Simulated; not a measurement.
# Simulated STM of Ni(511), part 2 of 2

Aim: Tersoff-Hamann images and vacuum spectra of Ni(511).

Plane-wave DFT, PBE, built-in PAW (the session's first sound run).

So far, work function, upper face (eV): step 2 (relaxation) 4.74; step 3 (images and spectra) 4.75.

## (4) Varying the input

A run with a changed input: it repeats the earlier run that gave the images with kpoints.mp_grid.grid from [24, 10, 1] to [6, 3, 1]; its output block differs too.

Input file input.yaml:

```yaml
crystal:
  lattice:
    - [2.48901587, -1.0e-09, 0.0]
    - [-1.2445079325, 6.4666529205, 0.0]
    - [0.0, 0.0, 23.7742431585]
  atoms:
    - { symbol: Ni, position: [0.555555555, 0.11111111, 0.3575297831], spin: 0.7 }
    - { symbol: Ni, position: [0.74074074, 0.48148148, 0.3860238265], spin: 0.7 }
    - { symbol: Ni, position: [0.925925925, 0.85185185, 0.4145178699], spin: 0.7 }
    - { symbol: Ni, position: [0.1118469553, 0.2236510686, 0.4403812466], spin: 0.7 }
    - { symbol: Ni, position: [0.2973401938, 0.5945404031, 0.4691636987], spin: 0.7 }
    - { symbol: Ni, position: [0.4833163954, 0.9664083153, 0.499447596], spin: 0.7 }
    - { symbol: Ni, position: [0.6657719101, 0.3311650848, 0.5270038431], spin: 0.7 }
    - { symbol: Ni, position: [0.8519473793, 0.7034237239, 0.5544047627], spin: 0.7 }
    - { symbol: Ni, position: [0.0401679577, 0.0798894009, 0.5862642965], spin: 0.7 }
    - { symbol: Ni, position: [0.2244512296, 0.4483230275, 0.6096435674], spin: 0.7 }
    - { symbol: Ni, position: [0.4072570356, 0.8139922921, 0.6357196998], spin: 0.7 }
magnetization:
  spin_polarized: true
kpoints:
  mp_grid: { grid: [6, 3, 1] }
hamiltonian:
  xc: pbe
scf:
  occupations: { method: fermi_dirac, width: 0.05 }
  convergence: { dr2_threshold: 1.0e-09 }
  n_extra_bands: 23
efield:
  axis: 3
  dipole_correction: true
  ramp_position: 0.97
  ramp_width: 0.06
output:
  band_densities: [{ e_range: [-1.0, 0] }, { e_range: [0, 1.0] }]
  write_potential: true
  write_density: true
  volumetric_format: npy
```

Run with:

```bash
$ dft run input.yaml --threads 8 --pin off --max-ram 12288MiB --backend cpu --events-out ev --progress --plain --runs-dir out
```

Wall time 75 s (8 threads of Arm Neoverse N1, shared host); peak memory 2.3 GiB; 9.6 min of CPU time.

```csv
quantity,this run,earlier run,difference
"work function, upper face (eV)",4.730,4.751,-0.022
"work function, lower face (eV)",4.656,4.676,-0.020
dipole along the normal (e·Å),-0.006553,-0.006728,1.8e-4
total moment (μB),7.770,7.563,0.21
decay constant at -1 V (Å⁻¹),1.232,1.226,0.0057
"corrugation at -1 V, setpoint from 3.5 Å (Å)",0.6584,0.6631,-0.0047
"corrugation at -1 V, setpoint from 3.5 Å, polarised tip (Å)",0.6779,0.6888,-0.011
decay constant at +1 V (Å⁻¹),1.102,1.090,0.012
"corrugation at +1 V, setpoint from 3.5 Å (Å)",0.6399,0.6141,0.026
```

What moves beyond 0.01 in its unit (for the dipole 0.5 % and 5e-5 e·Å, for corrugations under 0.1 Å a tenth of their size): total moment (+0.206 μB), dipole along the normal (+0.000175 e·Å), corrugation at +1 V, setpoint from 3.5 Å (+0.0258 Å), work function, upper face (-0.0219 eV) and work function, lower face (-0.0199 eV), among others.

The change shows in the results, which are not taken further.

## (5) Varying the input: crystal.symmetry = {"detect": false}

Another changed input: it repeats the earlier run that gave the images with crystal.symmetry to detect: false; its output block differs too.

input.yaml: that of step 4 with these lines changed.

```diff
@@ -17,2 +17,3 @@
     - { symbol: Ni, position: [0.4072570356, 0.8139922921, 0.6357196998], spin: 0.7 }
+  symmetry: { detect: false }
 magnetization:
@@ -20,3 +21,3 @@
 kpoints:
-  mp_grid: { grid: [6, 3, 1] }
+  mp_grid: { grid: [24, 10, 1] }
 hamiltonian:
```

Elapsed: 15 min, on 8 threads; peak memory 10 GiB.

Tip height over the top atom over a1 and a2. Constant current at the density 5.632e-05 e/Å^3, sample bias -1 V.

Ten even steps from '_' (3.07 Å) to '@' (3.73 Å):
```
####################################
%%%%%%%%%%%%%%%%%%%%%%%%%%%%%%%%%%%%
@@@@@@@@@@@@@@@@@@@@@@@@@@@@@@@@@@@@
@@@@@@@@@@@@@@@@@@@@@@@@@@@@@@@@@@@@
@@@@@@@@@@@@@@@@@@@@@@@@@@@@@@@@@@@@
@@@@@@@@@@@@@@@@@@@@@@@@@@@@@@@@@@@@
@@@@@@@@@@@@@@@@@@@@@@@@@@@@@@@@@@@@
%%%%%%@@@@@@@@@@@@@@%%%%%%%%%%%%%%%%
%%%%%%%%%%%%%%%%%%%%%%%%%%%%%%%%%%%%
####################################
************************++++++++****
======++++++++======================
------------------------------------
::::::::::::::::::::::::::::::::::::
....................................
____________________________________
____________________________________
____________________________________
____________________________________
....................................
------------------------------------
++++++++++++++++++++++++++++++++++++
************************************
```
Columns: a1 from 0 to 0.944; rows upwards: a2 from 0 to 0.978.

Tip height over the top atom over a1 and a2. Constant current at the density 5.145e-05 e/Å^3, sample bias -1 V, tip polarisation 0.4 along the up spin.

Values in Å, 12 rows by 16 columns, each cell a mean:
```
3.58 3.58 3.59 3.59 3.59 3.59 3.59 3.59 3.59 3.59 3.59 3.59 3.59 3.59 3.58 3.58
3.69 3.69 3.69 3.70 3.70 3.70 3.70 3.70 3.70 3.70 3.70 3.70 3.69 3.69 3.69 3.69
3.73 3.73 3.73 3.73 3.74 3.74 3.74 3.74 3.74 3.73 3.73 3.73 3.73 3.73 3.72 3.73
3.69 3.70 3.70 3.70 3.70 3.70 3.70 3.70 3.70 3.70 3.70 3.69 3.69 3.69 3.69 3.69
3.60 3.60 3.60 3.61 3.61 3.61 3.61 3.61 3.60 3.60 3.60 3.60 3.59 3.59 3.59 3.60
3.46 3.47 3.47 3.47 3.47 3.47 3.47 3.47 3.47 3.46 3.46 3.46 3.46 3.46 3.46 3.46
3.32 3.32 3.32 3.32 3.32 3.32 3.32 3.32 3.31 3.31 3.31 3.31 3.31 3.31 3.31 3.31
3.18 3.18 3.18 3.18 3.18 3.18 3.18 3.18 3.17 3.17 3.17 3.17 3.17 3.17 3.17 3.18
3.08 3.09 3.09 3.09 3.08 3.08 3.08 3.08 3.08 3.07 3.07 3.07 3.07 3.08 3.08 3.08
3.09 3.10 3.10 3.09 3.09 3.09 3.09 3.09 3.09 3.09 3.09 3.09 3.09 3.09 3.09 3.09
3.25 3.25 3.25 3.25 3.25 3.25 3.25 3.26 3.26 3.26 3.26 3.26 3.25 3.25 3.25 3.25
3.45 3.45 3.46 3.46 3.46 3.46 3.46 3.46 3.47 3.46 3.46 3.46 3.46 3.46 3.46 3.46
```
Columns: a1 from 0 to 0.944; rows upwards: a2 from 0 to 0.978.

Tip height over the top atom over a1 and a2. Constant current at the density 8.263e-05 e/Å^3, sample bias +1 V.

Ten even steps from '0' (3.12 Å) to '9' (3.73 Å):
```
888888888888888888
888899999999998888
999999999999999999
999999999999999999
999999999999999999
999999999999999999
889999999999888888
888888888888888888
777777777777777777
555555555555555555
444444444444444444
333333333333333333
222222222222222222
111111111111111111
000000000000000000
000000000000000000
000000000000000000
000000000000000000
111111111111111111
333333333333333333
444444444444444444
666666666666666666
777777777777777777
```
Columns: a1 from 0 to 0.944; rows upwards: a2 from 0 to 0.978.

Tip height over the top atom over a1 and a2. Constant current at the density 8.117e-05 e/Å^3, sample bias +1 V, tip polarisation 0.4 along the up spin.

Values in Å, 12 rows by 16 columns, each cell a mean:
```
3.64 3.64 3.64 3.64 3.64 3.64 3.64 3.65 3.65 3.65 3.64 3.64 3.64 3.64 3.64 3.64
3.71 3.71 3.71 3.71 3.71 3.71 3.72 3.72 3.72 3.71 3.71 3.71 3.71 3.71 3.71 3.71
3.71 3.71 3.71 3.72 3.72 3.72 3.72 3.72 3.72 3.72 3.72 3.71 3.71 3.71 3.71 3.71
3.65 3.65 3.66 3.66 3.66 3.66 3.66 3.66 3.66 3.66 3.65 3.65 3.65 3.65 3.65 3.65
3.54 3.54 3.54 3.54 3.54 3.54 3.54 3.54 3.54 3.54 3.54 3.54 3.54 3.54 3.54 3.54
3.40 3.40 3.40 3.40 3.40 3.40 3.40 3.40 3.40 3.40 3.39 3.39 3.39 3.39 3.39 3.40
3.26 3.26 3.27 3.27 3.27 3.27 3.26 3.26 3.26 3.26 3.26 3.26 3.26 3.26 3.26 3.26
3.17 3.17 3.17 3.17 3.17 3.17 3.17 3.17 3.17 3.17 3.17 3.17 3.17 3.17 3.17 3.17
3.15 3.15 3.15 3.15 3.15 3.15 3.15 3.15 3.15 3.15 3.15 3.15 3.15 3.15 3.15 3.15
3.23 3.23 3.23 3.23 3.23 3.23 3.23 3.23 3.23 3.23 3.23 3.23 3.23 3.23 3.23 3.23
3.38 3.38 3.38 3.38 3.38 3.38 3.38 3.39 3.39 3.39 3.39 3.39 3.38 3.38 3.38 3.38
3.54 3.54 3.54 3.55 3.55 3.55 3.55 3.55 3.55 3.55 3.55 3.55 3.55 3.55 3.55 3.54
```
Columns: a1 from 0 to 0.944; rows upwards: a2 from 0 to 0.978.

```csv
quantity,this run,earlier run,difference
"work function, upper face (eV)",4.751,4.751,-1.5e-12
"work function, lower face (eV)",4.676,4.676,-5.5e-13
dipole along the normal (e·Å),-0.006728,-0.006728,8.5e-14
total moment (μB),7.563,7.563,-3.8e-13
decay constant at -1 V (Å⁻¹),1.226,1.226,6.1e-13
"corrugation at -1 V, setpoint from 3.5 Å (Å)",0.6631,0.6631,-3.4e-14
"corrugation at -1 V, setpoint from 3.5 Å, polarised tip (Å)",0.6888,0.6888,-8.7e-14
decay constant at +1 V (Å⁻¹),1.090,1.090,2.3e-5
"corrugation at +1 V, setpoint from 3.5 Å (Å)",0.6141,0.6141,3.5e-6
```

Nothing in the table moves by 0.01 in its unit (for the dipole 0.5 % and 5e-5 e·Å).

## (6) Summary of results

```
work function                                                         : 4.75 eV
filled states, sample bias -0.3 V, setpoint the mean density at 3.5 Å : corrugation 0.70 Å, highest over Ni
filled states, sample bias -1 V, setpoint the mean density at 3.5 Å   : corrugation 0.66 Å, highest over Ni
filled states, sample bias -2 V, setpoint the mean density at 3.5 Å   : corrugation 0.59 Å, highest over Ni
empty states, sample bias +0.3 V, setpoint the mean density at 3.5 Å  : corrugation 0.74 Å, highest over Ni
empty states, sample bias +1 V, setpoint the mean density at 3.5 Å    : corrugation 0.61 Å, highest over Ni
empty states, sample bias +2 V, setpoint the mean density at 3.5 Å    : corrugation 0.69 Å, highest over Ni
```

The bright spots lie over Ni in the filled states and over Ni in the empty states, with corrugations from 0.59 to 0.74 Å. Between 3 and 5 Å the density falls as exp(−2κz) with κ from 1.02 to 1.25 Å⁻¹, so the current drops by a factor of 7.6 to 12 per ångström. A spin-polarised tip changes the corrugation; over all biases run the largest change is from 0.74 to 0.69 Å. On this stepped face the corrugation is mostly the profile of the step. The Tersoff-Hamann model takes an s-wave tip and leaves out forces between tip and sample. The in-plane cell was held at the value typed in, not relaxed. The magnetic order is the one reached from the typed start; other orders were not compared.

[Logs are printed without paths, hosts, clocks, repeated set-up lines and the standing remarks that a program may print on its own settings, such as how far it seeks lower states.]

[Hosts, paths, dates, database ids (printed as entryN), source tags and the programs' standing remarks are cut or masked in the printed files.]
